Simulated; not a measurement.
# Scatterers in a linear As chain

Which defect blocks the current most, and in which spin?

Main program and level: unnamed code; DFT LDA, plane waves, PAW; relaxation of a chain's period, in the first sound run; inputs show where later runs differ.

## Step 1: The starting structure

The cell holds 1 atom: 1 As. Its edges and angles: a = 7.500 Å, b = 7.500 Å, c = 2.213 Å, α = 90.0°, β = 90.0°, γ = 90.0°. Vacuum lies along a and b. The structure's axis is c.

## Step 2: The relaxed wire

Band widths follow the bond lengths, so the chain is relaxed first. The atoms and the third cell vector are free; the box across stays fixed as vacuum. Moments are seeded so that a magnetic state can form if it lies lower. A Fermi-Dirac smearing is set since the result may be a metal. The pressure printed is a third of the stress's trace over the whole box, vacuum included; only the stress along the axis is relaxed.

Contents of input.yaml:

```yaml
crystal:
  lattice:
    - [7.5, 0.0, 0.0]
    - [0.0, 7.5, 0.0]
    - [0.0, 0.0, 2.2134]
  atoms:
    - { symbol: As, position: [0.5, 0.5, 0.0], spin: 0.3 }
magnetization:
  spin_polarized: true
kpoints:
  mp_grid: { grid: [1, 1, 37] }
scf:
  occupations: { method: fermi_dirac, width: 0.05 }
hamiltonian:
  xc: lda
relax:
  cell: { fix: [a, b, alpha, beta, gamma] }
  max_steps: 60
```

Run with:

```bash
$ dft run input.yaml --threads 4 --pin off --max-ram 8192MiB --backend cpu --events-out ev --progress --plain --runs-dir out
```

Numbers of over 12 decimals in the logs are rounded to 6 here.

The log of the run:

```text
Engine: dft, x86_64-unknown-linux-gnu
Pseudopotentials: kind: paw
Pseudopotential: As, paw, valence charge 15, recommended cutoff 420 eV (normal), As.paw
Functional definition: SPW92
  exchange = slater_x
  correlation = pw_c
Crystal: 1 atoms, lattice volume = 124.504 Å³
Basis set: ecut = 420 eV, 2463 PW (Γ)
Bands: 12, of which v1, the nominal top of the filled ones, is band 8 counted from 1 (7 counted from 0)
Symmetry: 16 space group operations
Space group: P4/mmm (ITA 123), of the structure as read, at distance tolerance 5.0e-5 Å
Magnetic group: BNS 123.339 (UNI 999), of the structure as read, at distance tolerance 5.0e-5 Å
k-points: 19 of 37
Non-local potential: As, projectors of the file, l = 0: 2, l = 1: 2, l = 2: 3, l = 3: 1
PAW form: soft (Blöchl's): semilocal exchange-correlation on the pseudo side does not see the compensation charge
PAW frozen core: As, regenerated for the run's functional, and the local potential with it (the file was generated under x = pbe(κ = 0.804, μ = 0.219515), c = pbe(β = 0.066725))
PAW one-centre angular grid: As, 590 points (default); XC on 64 Gauss nodes
Initial density: superposition of atomic densities (neutral atoms: chi_scale 0, normalization atom)
Starting moments: Σ|m| = 0.3 μB on 1 of 1 site
Initial wavefunctions: pseudopotential atomic-orbital guess
Functional: x = slater, c = lda
iter 1 solved again at ethr=8.75e-4 eV; its pass at ethr=3.10e-3 eV (dr2=1.31e-1 eV) is discarded
SCF iter   1: F=—  HF=-4772.252862 eV  |F-HF|=—  |Δ(HF+E_count)|=         —  Δρ=1.07e-2 (↑1.07e-2 ↓1.04e-2)  dr2=1.33e-1  dr2_m=1.11e-1  M=0.043 μB ∫|m|=0.043 μB  β_m=0.30  ethr=8.75e-4  ⟨swp⟩=1.0  Hψ=3428  notcnv=0
preconditioner: auto → LDOS  [metal: Δε(μ)=0.092 eV  Ē_g=10.065 eV  σ=0.050 eV  W_gap=0.40  n_scr=20 (ndim 8)  ℏωp=6.7 eV  f_vac=0.683  D(μ)=0.85/eV (n_scr^D=4)]
spin=Collinear: LDOS preconditioning applied to the charge; magnetization (m = ρ↑ − ρ↓) channel mixes plain (no charge-response kernel on spin).
SCF iter   2: F=—  HF=-4772.227444 eV  |F-HF|=—  |Δ(HF+E_count)|=   2.54e-2  Δρ=7.47e-3 (↑7.47e-3 ↓7.28e-3)  dr2=6.31e-2  dr2_m=5.50e-2  M=0.035 μB ∫|m|=0.035 μB  β_m=0.30  ethr=8.75e-4  ⟨swp⟩=2.0  Hψ=519  notcnv=0
SCF iter   3: F=—  HF=-4772.205164 eV  |F-HF|=—  |Δ(HF+E_count)|=   2.23e-2  Δρ=4.96e-3 (↑4.94e-3 ↓4.96e-3)  dr2=2.86e-3  dr2_m=2.73e-2  M=0.029 μB ∫|m|=0.029 μB  β_m=0.30  ethr=4.21e-4  ⟨swp⟩=2.7  Hψ=761  notcnv=0
SCF iter   4: F=—  HF=-4772.207265 eV  |F-HF|=—  |Δ(HF+E_count)|=   2.10e-3  Δρ=3.50e-3 (↑3.41e-3 ↓3.50e-3)  dr2=1.05e-3  dr2_m=1.35e-2  M=0.024 μB ∫|m|=0.024 μB  β_m=0.30  ethr=1.91e-5  ⟨swp⟩=2.2  Hψ=642  notcnv=0
SCF iter   5: F=—  HF=-4772.208098 eV  |F-HF|=—  |Δ(HF+E_count)|=   8.33e-4  Δρ=2.47e-3 (↑2.39e-3 ↓2.47e-3)  dr2=2.10e-5  dr2_m=6.73e-3  M=0.019 μB ∫|m|=0.019 μB  β_m=0.30  ethr=7.02e-6  ⟨swp⟩=2.0  Hψ=683  notcnv=0
SCF iter   6: F=—  HF=-4772.208616 eV  |F-HF|=—  |Δ(HF+E_count)|=   5.18e-4  Δρ=1.72e-3 (↑1.71e-3 ↓1.72e-3)  dr2=3.02e-6  dr2_m=3.35e-3  M=0.016 μB ∫|m|=0.016 μB  β_m=0.30  ethr=1.40e-7  ⟨swp⟩=2.0  Hψ=738  notcnv=0
SCF iter   7: F=—  HF=-4772.208888 eV  |F-HF|=—  |Δ(HF+E_count)|=   2.72e-4  Δρ=1.21e-3 (↑1.21e-3 ↓1.21e-3)  dr2=3.37e-7  dr2_m=1.68e-3  M=0.013 μB ∫|m|=0.013 μB  β_m=0.30  ethr=2.01e-8  ⟨swp⟩=2.1  Hψ=745  notcnv=0
Mixer restart at iter 7: flushing history
spin-set hold released at iteration 7 (site moments contracting): the magnetisation degrees of freedom join the quasi-Newton model from the next iteration; the mixer history was flushed
SCF iter   8: F=—  HF=-4772.209033 eV  |F-HF|=—  |Δ(HF+E_count)|=   1.45e-4  Δρ=8.59e-4 (↑8.59e-4 ↓8.57e-4)  dr2=1.94e-7  dr2_m=8.40e-4  M=0.011 μB ∫|m|=0.011 μB  β_m=0.65  ethr=6.67e-10  ⟨swp⟩=4.7  Hψ=1455  notcnv=0
SCF iter   9: F=—  HF=-4772.209213 eV  |F-HF|=—  |Δ(HF+E_count)|=   1.80e-4  Δρ=5.14e-5 (↑4.93e-5 ↓5.14e-5)  dr2=1.26e-8  dr2_m=2.89e-6  M=0.003 μB ∫|m|=0.003 μB  β_m=0.82  ethr=6.67e-10  ⟨swp⟩=2.4  Hψ=1759  notcnv=0
SCF iter  10: F=—  HF=-4772.209218 eV  |F-HF|=—  |Δ(HF+E_count)|=   5.02e-6  Δρ=2.44e-5 (↑2.43e-5 ↓2.44e-5)  dr2=8.87e-9  dr2_m=6.76e-7  M=0.001 μB ∫|m|=0.002 μB  β_m=0.91  ethr=8.41e-11  ⟨swp⟩=4.6  Hψ=1468  notcnv=0
SCF iter  11: F=—  HF=-4772.209219 eV  |F-HF|=—  |Δ(HF+E_count)|=   1.71e-6  Δρ=5.12e-6 (↑4.75e-6 ↓5.12e-6)  dr2=2.36e-8  dr2_m=2.16e-8  M=0.000 μB ∫|m|=0.000 μB  β_m=0.76  ethr=5.91e-11  ⟨swp⟩=4.6  Hψ=1468  notcnv=0
SCF iter  12: F=—  HF=-4772.209219 eV  |F-HF|=—  |Δ(HF+E_count)|=   4.69e-8  Δρ=1.19e-6 (↑1.17e-6 ↓1.19e-6)  dr2=5.50e-11  dr2_m=1.57e-9  M=0.000 μB ∫|m|=0.000 μB  β_m=0.88  ethr=5.91e-11  ⟨swp⟩=4.0  Hψ=1303  notcnv=0
SCF iter  13: F=-4772.209219 eV  HF=-4772.209219 eV  |F-HF|=2.73e-12  |Δ(HF+E_count)|=   4.00e-9  Δρ=4.45e-8 (↑4.45e-8 ↓3.02e-8)  dr2=7.83e-13  dr2_m=1.41e-12  M=0.000 μB ∫|m|=0.000 μB  ethr=1.00e-12  ⟨swp⟩=3.0  Hψ=1113  notcnv=0
WARN: the starting moments were not kept: the SCF closed with an absolute magnetisation of 2.0e-6 μB, where they sum to 0.3 μB in size (1 site). That is at most 0.1 of that sum. Measured as dr2_m measures the in/out step, that magnetisation stands 5.7e-13 eV from none, at or under the dr2_threshold of 1.0e-7 eV: it is no larger than a step whose dr2_m would equal this threshold. The system may hold no moment; this SC [...]
SCF 1 converged in 13 iterations: F = -4772.209219 eV  dr2 = 7.83e-13
  greatest PAW one-centre occupation: 0.999 electrons in one spin orbital (limit 2), on the As atom at site 0 (counted from 0), in its partial waves of l = 2
relax step   1: F+E_penalty+E_count = -4772.20921940 eV  Δ(F+E_penalty+E_count) = +0.000e0 eV  max|allowed force component| = 0.000e0 eV/Å  Δτ_max = 0.0000 Å  P = +1.292 GPa  Ω = 124.504 Å³  fix = [a, b, alpha, beta, gamma]  reactions: a +0.118, b +0.118 GPa  (13 SCF iters, dr2 threshold 1.00e-7 eV, accepted)
Crystal: 1 atoms, lattice volume = 127.756 Å³
Basis set: ecut = 420 eV, 2511 PW (Γ)
Initial density: handed on by an earlier stage of this run
Starting moments: Σ|m| = 0.3 μB on 1 of 1 site; this step starts from the density that it was given
Initial wavefunctions: those handed on with the density
iter 1 solved again at ethr=3.12e-5 eV; its pass at ethr=3.10e-3 eV (dr2=4.67e-3 eV) is discarded
SCF iter   1: F=—  HF=-4772.252640 eV  |F-HF|=—  |Δ(HF+E_count)|=         —  Δρ=8.12e-4 (↑6.69e-4 ↓8.12e-4)  dr2=4.77e-3  dr2_m=5.13e-5  M=-0.001 μB ∫|m|=0.002 μB  β_m=0.30  ethr=3.12e-5  ⟨swp⟩=1.2  Hψ=3224  notcnv=0
[...]
SCF iter   4: F=-4772.251487 eV  HF=-4772.251487 eV  |F-HF|=1.29e-8  |Δ(HF+E_count)|=   4.75e-8  Δρ=5.18e-6 (↑5.18e-6 ↓3.33e-6)  dr2=3.39e-8  dr2_m=1.06e-8  M=-0.000 μB ∫|m|=0.000 μB  β_m=0.72  ethr=6.67e-10  ⟨swp⟩=4.4  Hψ=1455  notcnv=0
iter 5 did not close the SCF: its close was put off for a magnetic moment that had not settled (scf_convergence_deferred on its scf_iter line)
SCF iter   5: F=-4772.251487 eV  HF=-4772.251487 eV  |F-HF|=3.47e-10  |Δ(HF+E_count)|=   1.64e-8  Δρ=4.92e-7 (↑4.92e-7 ↓4.77e-7)  dr2=2.57e-10  dr2_m=2.12e-10  M=-0.000 μB ∫|m|=0.000 μB  β_m=0.77  ethr=2.26e-10  ⟨swp⟩=1.7  Hψ=1384  notcnv=0
iter 6 did not close the SCF: its close was put off for a magnetic moment that had not settled (scf_convergence_deferred on its scf_iter line)
SCF iter   6: F=-4772.251487 eV  HF=-4772.251487 eV  |F-HF|=5.28e-11  |Δ(HF+E_count)|=  4.57e-10  Δρ=1.92e-7 (↑1.92e-7 ↓1.70e-7)  dr2=4.17e-12  dr2_m=3.69e-11  M=-0.000 μB ∫|m|=0.000 μB  β_m=0.88  ethr=1.71e-12  ⟨swp⟩=1.0  Hψ=1261  notcnv=0
SCF iter   7: F=-4772.251487 eV  HF=-4772.251487 eV  |F-HF|=4.55e-12  |Δ(HF+E_count)|=  8.55e-11  Δρ=3.81e-8 (↑3.66e-8 ↓3.81e-8)  dr2=8.34e-14  dr2_m=1.61e-12  M=-0.000 μB ∫|m|=0.000 μB  ethr=1.00e-12  ⟨swp⟩=1.0  Hψ=1183  notcnv=0
the starting moments were not kept: the SCF closed with an absolute magnetisation of 2.4e-6 μB, where they sum to 0.3 μB in size (1 site). That is at most 0.1 of that sum. Measured as dr2_m measures the in/out step, that magnetisation stands 8.7e-13 eV from none, at or under the dr2_threshold of 1.0e-7 eV: it is no larger than a step whose dr2_m would equal this threshold.
SCF 3 converged in 7 iterations: F = -4772.251487 eV  dr2 = 8.34e-14
relax step   3: F+E_penalty+E_count = -4772.25148660 eV  Δ(F+E_penalty+E_count) = -1.144e-3 eV  max|allowed force component| = 0.000e0 eV/Å  Δτ_max = 0.0000 Å  P = +0.111 GPa  Ω = 128.339 Å³  energy of the carried Pulay correction = -1.238e-4 eV  fix = [a, b, alpha, beta, gamma]  reactions: a +0.121, b +0.121 GPa  (7 SCF iters, dr2 threshold 1.00e-7 eV, accepted)
[...]
relax step   4: F+E_penalty+E_count = -4772.25151706 eV  Δ(F+E_penalty+E_count) = -3.046e-5 eV  max|allowed force component| = 0.000e0 eV/Å  Δτ_max = 0.0000 Å  P = +0.082 GPa  Ω = 128.457 Å³  energy of the carried Pulay correction = -1.275e-4 eV  fix = [a, b, alpha, beta, gamma]  reactions: a +0.121, b +0.121 GPa  (5 SCF iters, dr2 threshold 2.06e-8 eV, accepted)
Initial wavefunctions: pseudopotential atomic-orbital guess (no wavefunctions were taken with the density)
iter 1 solved again at ethr=3.37e-7 eV; its pass at ethr=3.10e-3 eV (dr2=5.05e-5 eV) is discarded
SCF iter   1: F=—  HF=-4772.251648 eV  |F-HF|=—  |Δ(HF+E_count)|=         —  Δρ=9.03e-6 (↑9.02e-6 ↓9.03e-6)  dr2=4.90e-8  dr2_m=6.22e-12  M=-0.000 μB ∫|m|=0.000 μB  β_m=0.30  ethr=3.37e-7  ⟨swp⟩=2.9  Hψ=3814  notcnv=0
eigensolver tolerance schedule: the retry pair's looser diagonalisation over-reported the residual by 1030.04 of it (diagonalisation noise at 0.13 of the residual, at the tolerance the schedule requests for it); recorded, not acted on — ethr = c·dr2/N_el stays at c = 1.0e-1
preconditioner: auto → Resta (q_TF=auto, 1.907 Å⁻¹)  ε∞=1.4  [insulator: Δε(μ)=0.410 eV  Ē_g=11.188 eV  σ=0.050 eV  W_gap=0.63  n_scr=20 (ndim 8)  ℏωp=7.3 eV  f_vac=0.699  D(μ)=1.04/eV (n_scr^D=8)  ε∞_Penn≈1.4  vacuum switching on, ρ_ref=9.1e-3 e/Å³]
spin=Collinear: Resta preconditioning applied to the charge; magnetization (m = ρ↑ − ρ↓) channel mixes plain (no charge-response kernel on spin).
SCF iter   2: F=—  HF=-4772.251656 eV  |F-HF|=—  |Δ(HF+E_count)|=   7.44e-6  Δρ=6.56e-6 (↑6.54e-6 ↓6.56e-6)  dr2=3.34e-8  dr2_m=4.11e-12  M=-0.000 μB ∫|m|=0.000 μB  β_m=0.47  ethr=3.26e-10  ⟨swp⟩=2.3  Hψ=758  notcnv=0
SCF iter   3: F=—  HF=-4772.251664 eV  |F-HF|=—  |Δ(HF+E_count)|=   8.50e-6  Δρ=2.10e-6 (↑2.09e-6 ↓2.10e-6)  dr2=4.05e-9  dr2_m=1.22e-12  M=-0.000 μB ∫|m|=0.000 μB  β_m=0.55  ethr=2.23e-10  ⟨swp⟩=2.0  Hψ=726  notcnv=0
SCF iter   4: F=—  HF=-4772.251665 eV  |F-HF|=—  |Δ(HF+E_count)|=   9.46e-7  Δρ=3.26e-7 (↑3.18e-7 ↓3.26e-7)  dr2=1.60e-10  dr2_m=3.01e-13  M=-0.000 μB ∫|m|=0.000 μB  β_m=0.64  ethr=2.70e-11  ⟨swp⟩=1.8  Hψ=520  notcnv=0
SCF iter   5: F=-4772.251665 eV  HF=-4772.251665 eV  |F-HF|=1.82e-12  |Δ(HF+E_count)|=   2.03e-8  Δρ=2.36e-8 (↑1.78e-8 ↓2.36e-8)  dr2=1.40e-12  dr2_m=7.08e-14  M=-0.000 μB ∫|m|=0.000 μB  ethr=1.00e-12  ⟨swp⟩=4.1  Hψ=1957  notcnv=0
the starting moments were not kept: the SCF closed with an absolute magnetisation of 4.9e-7 μB, where they sum to 0.3 μB in size (1 site). That is at most 0.1 of that sum. Measured as dr2_m measures the in/out step, that magnetisation stands 3.4e-14 eV from none, at or under the dr2_threshold of 1.0e-11 eV: it is no larger than a step whose dr2_m would equal this threshold.
SCF 5 converged in 5 iterations: F = -4772.251665 eV  dr2 = 1.40e-12
relax step   5: F+E_penalty+E_count = -4772.25166509 eV  Δ(F+E_penalty+E_count) = -1.480e-4 eV  max|allowed force component| = 0.000e0 eV/Å  Δτ_max = 0.0000 Å  P = +0.083 GPa  Ω = 128.457 Å³  fix = [a, b, alpha, beta, gamma]  reactions: a +0.121, b +0.121 GPa  stress off target by 5.20e-3 GPa on what of the cell is left free  SCF on the basis re-selected at this cell (its energy is not comparable with the rows above)  (5 SCF iters)
basis re-selected at this cell: Δ(F+E_penalty+E_count) = -1.480e-4 eV, ΔP = +0.001 GPa vs the last step (what re-selecting the basis moved, of the pressure what is left beyond the Pulay correction that the steps carried, after the strain that the cell walked since its last selection, with what the two solves' SCF thresholds leave and, on support functions, any second-order correction that the steps lacked; it is no measure of the basis error at this ecutwfc). The dense FFT grid was sized anew with the basis: this SCF ran on 54×54×16 points, the steps before it on 54×54×15, so part of this shift can come from that change (see relax.cell in the input reference). [rest of the remark cut]
SCF converged after 5 iterations
Magnetization: -0.0000 μB (7.5000 up, 7.5000 down)
Absolute magnetization: 0.0000 μB (∫|ρ↑−ρ↓|, with the PAW one-centre terms)
Spin contamination: 0.0000 ħ² per cell (⟨S²⟩ above its minimum at these occupations)
Per-site moments (μB) at R_I (Å): [(-1.7081404608186308e-7, 0.942016)]
Free energy (F): -4772.251665 eV
Harris-Foulkes:  -4772.251665 eV  (|F-HF|=1.82e-12)
Internal energy: -4772.244112 eV  (E = F + TS)
E sigma→0 (E₀):  -4772.247888 eV
Entropy (-TS):   -0.007553 eV (-7.553 meV/atom)
Fermi energy:    -2.778903 eV
--- Per-component energies (eV) ---
  E_band       = -425.934618
  E_kinetic    = 102.169758
  E_local      = -4074.426665  (includes V_loc(G=0)·N_el)
  E_nonlocal   = -665.561208
  E_hartree    = 2030.698853
  E_xc         = -77.533083
  E_vxc        = -77.635819  (∫ρ·V_xc dr)
  E_paw        = -1752.935324  (= ΣΔE_a)
  E_vpaw       = 228.121538  (= ΣTr[D̂ρ^β])
  E_aug_tail   = 0.000009  (compensation charges beyond the density's cutoff)
  E_ewald      = -336.731682
  E_core_change = 2.075230  (= ΣΔE_core)
  E_smearing   = -0.007553  (= −TS)
  E_closure    = -0.000000  (closes the sum)
  Σ components = -4772.251665   (vs F -4772.251665, Δ=0.00e0)
--- Forces (eV/Å), atoms counted from 1 ---
  atom   1  As     0.00000000    -0.00000000     0.00000000
  max |Σ_I F_I| component: 4.73e-30 eV/Å
--- Stress (GPa, compression-positive) ---
        0.121165       0.000000       0.000000
        0.000000       0.121165       0.000000
        0.000000       0.000000       0.005195
  P = ⅓ Tr σ = 0.0825 GPa (0.825 kbar)
--- Relaxed structure (4 steps of the walk, 4 accepted, 1 SCFs on fresh bases) ---
  F+E_penalty+E_count = -4772.25166509 eV   max|allowed force component| = 0.000e0 eV/Å   (the final SCF, on the basis selected at the relaxed cell)
  cell:  # Å, volume = 128.4567 Å³
    - [7.5, 0.0, 0.0]
    - [0.0, 7.5, 0.0]
    - [0.0, 0.0, 2.283674]
  atoms:
    - { symbol: As, position: [0.5, 0.5, 0.0] }
```

The job ended after 1.9 s (4 threads of AMD EPYC 9B45 (Zen 5), shared host; peak memory 0.43 GiB; 6 s of CPU time).

Step by step:

```tsv
step	energy less that of the first step (eV)	largest force component (eV/Å)	pressure (GPa)	volume (Å³)
1	0.0000	0.0000	1.29	124.50
2	-0.0411	0.0000	0.26	127.76
3	-0.0423	0.0000	0.11	128.34
4	-0.0423	0.0000	0.08	128.46
5*	-0.0424	0.0000	0.08	128.46
```

Relaxation steps marked * repeat the geometry before them on a plane-wave basis chosen anew for their cell, so energy and pressure can jump there.

```tsv
cell as run	before	after	change
c (Å)	2.213	2.284	+3.2 %
```

Final coordinates:

```xyz
1
Lattice="7.5000 0.0000 0.0000 0.0000 7.5000 0.0000 0.0000 0.0000 2.2837" Properties=species:S:1:pos:R:3
As    3.7500    3.7500    0.0000
```

Numbers from this step:

| Item | Value |
| --- | --- |
| energy at zero smearing | -4772.2479 eV |
| cell length along the wire | 2.284 Å |

The cell's length comes to 2.284 Å with no moment.

## Step 3: The wire at its relaxed period

This step: DFT LDA, plane waves, PAW; channels and complex bands of a perfect chain.

At the relaxed period the Bloch states of the perfect chain are found at each energy: those that move forward count the open channels, and those that decay describe how a disturbance dies away inside the wire itself. An energy step of 0.035 eV is under the 0.039 eV that the program asks for its thermal average at 300 K.

Contents of input.yaml:

```yaml
crystal:
  lattice:
    - [7.5, 0.0, 0.0]
    - [0.0, 7.5, 0.0]
    - [0.0, 0.0, 2.283674132]
  atoms:
    - { symbol: As, position: [0.5, 0.5, 0.0] }
kpoints:
  mp_grid: { grid: [1, 1, 36] }
scf:
  occupations: { method: fermi_dirac, width: 0.05 }
hamiltonian:
  xc: lda
output:
  transmission:
    e_range: [-2, 2]
    de: 0.035
    kmesh: [1, 1]
    reduced_basis: true
    leads: [[0, 0]]
```

The log of the run:

```text
[...]
Crystal: 1 atoms, lattice volume = 128.457 Å³
Basis set: ecut = 420 eV, 2511 PW (Γ)
Bands: 12, of which v1, the nominal top of the filled ones, is band 8 counted from 1 (7 counted from 0)
Symmetry: 16 space group operations
[...]
k-points: 19 of 36
[...]
SCF iter   1: F=—  HF=-4772.248385 eV  |F-HF|=—  |Δ(HF+E_count)|=         —  Δρ=2.39e-3  dr2=4.39e-3  ethr=1.77e-3  ⟨swp⟩=5.9  Hψ=1342  notcnv=0
[...]
SCF iter   6: F=-4772.248267 eV  HF=-4772.248267 eV  |F-HF|=1.23e-10  |Δ(HF+E_count)|=   2.19e-8  Δρ=7.42e-7  dr2=2.24e-10  ethr=8.72e-11  ⟨swp⟩=2.3  Hψ=716  notcnv=0
SCF 1 converged in 6 iterations: F = -4772.248267 eV  dr2 = 2.24e-10
[...]
transmission: 3 of 18 steps passed
transmission: 6 of 18 steps passed
[...]
transmission: 18 of 18 steps passed
SCF converged after 6 iterations
Free energy (F): -4772.248267 eV
[...]
Internal energy: -4772.242536 eV  (E = F + TS)
E sigma→0 (E₀):  -4772.245402 eV
Entropy (-TS):   -0.005731 eV (-5.731 meV/atom)
Fermi energy:    -2.858984 eV
[...]
--- Band table (eV; the first three rows and the last of 19) ---
  k-point 0: bands = [... 4 lower, -38.4060, -15.6408, -5.1955, -5.1955, 0.8918, 2.5818, 3.6541, 4.2584]
  k-point 1: bands = [... 4 lower, -38.4072, -15.6193, -5.1731, -5.1731, 0.9133, 2.6038, 3.6760, 4.2805]
  k-point 2: bands = [... 4 lower, -38.4106, -15.5548, -5.1062, -5.1062, 0.9774, 2.6701, 3.7417, 4.3467]
  k-point 18: bands = [... 4 lower, -38.3303, -8.7831, -8.1790, 0.0911, 0.0911, 4.8894, 4.8894, 7.9028]
--- Transmission ---
  basis      : 497 plane waves across, 3 finite elements along
  points     : 1, standing for a mesh of 1 x 1
  filling    : by the input's occupations and mesh, since the crystals that have channels conduct as metals do. If one of these is a semiconductor, that mesh has misplaced its level
  energies   : 115 from -2.000000 to 1.990000 eV about the Fermi level, 0.035000 eV apart; the leads are filled to 0.000000 eV, and channels, transmission and decay are at -0.005000 eV
  crystal 0  : As1, at the sites [0, 0], period 2.2837 Å: whole cells are its period
    offset         : up to 0.0000 Å between an atom of the period and one for which it stands
    filled         : 29.9 meV under the level at which it is neutral
    channels       : 3.000000e0 a spin
    conductance    : 4.1323e14 S/m² at 300 K; may be off by some 0.0 % by where its bands' edges are placed, 0.0 % from the distance to neutral
```

The job ended after 2.6 s (4 threads; peak memory 0.49 GiB).

In the SCF lines HF is the Harris–Foulkes energy and dr2 the Hartree energy of the density residual, in eV; the loop may stop once dr2 is under the threshold and the program's other checks hold. Hψ counts applications of the Hamiltonian.

This step gave:

| Quantity | Value |
| --- | --- |
| energy at zero smearing | -4772.2454 eV |
| channels at the energy nearest the Fermi level, one spin | 3 |
| conductance of the lead as this run defines it | 3.000 G₀ |
| band gap | 0 eV |

The open channels of the lead, one spin stays at 3 for energy from -2 to 1.99 eV.

The slowest values at each energy, most degenerate partners merged, listed up to 1.5 1/Å. Table of Im kz of the slowest decaying states by energy, zero at the Fermi level:

```tsv
energy (eV)	decay 1 (Å⁻¹)	decay 2 (Å⁻¹)	decay 3 (Å⁻¹)	decay 4 (Å⁻¹)
-2.000	1.24	1.40	-	-
-1.790	1.22	1.38	1.49	-
-1.615	1.20	1.37	1.47	-
-1.405	1.17	1.35	1.45	1.49
-1.195	1.15	1.32	1.43	1.47
-0.985	1.13	1.30	1.41	1.45
-0.810	1.10	1.29	1.40	1.43
-0.600	1.08	1.26	1.38	1.42
-0.390	1.05	1.24	1.36	1.40
-0.215	1.03	1.22	1.34	1.38
-0.005	1.00	1.20	1.32	1.36
0.205	0.974	1.18	1.30	1.34
0.415	0.945	1.15	1.27	1.32
0.590	0.920	1.13	1.26	1.30
0.800	0.889	1.11	1.23	1.28
1.010	0.857	1.08	1.21	1.26
1.185	0.829	1.06	1.19	1.24
1.395	0.795	1.03	1.17	1.22
1.605	0.759	1.01	1.14	1.20
1.815	0.721	0.979	1.12	1.18
```

By hand: the program gives 4.1323 × 10^14 S/m² over the cell's cross-section of 56.25 Å² = 5.625 × 10^-19 m², so one cell conducts 2.324 × 10^-4 S. Divided by G0 = 2e²/h = 7.748 × 10^-5 S this is 3.00 G0, a resistance of 4.30 kΩ.

At the computed energy nearest the Fermi level there are 3 channels a spin, and the thermal average gives 3.00 G₀.

(Continued in part 2 of 6.)

[Logs are printed without paths, hosts, clocks, repeated set-up lines and the standing remarks that a program may print on its own settings, such as how far it seeks lower states.]

[Hosts, paths, dates, database ids (printed as entryN), source tags and the programs' standing remarks are cut or masked in the printed files.]
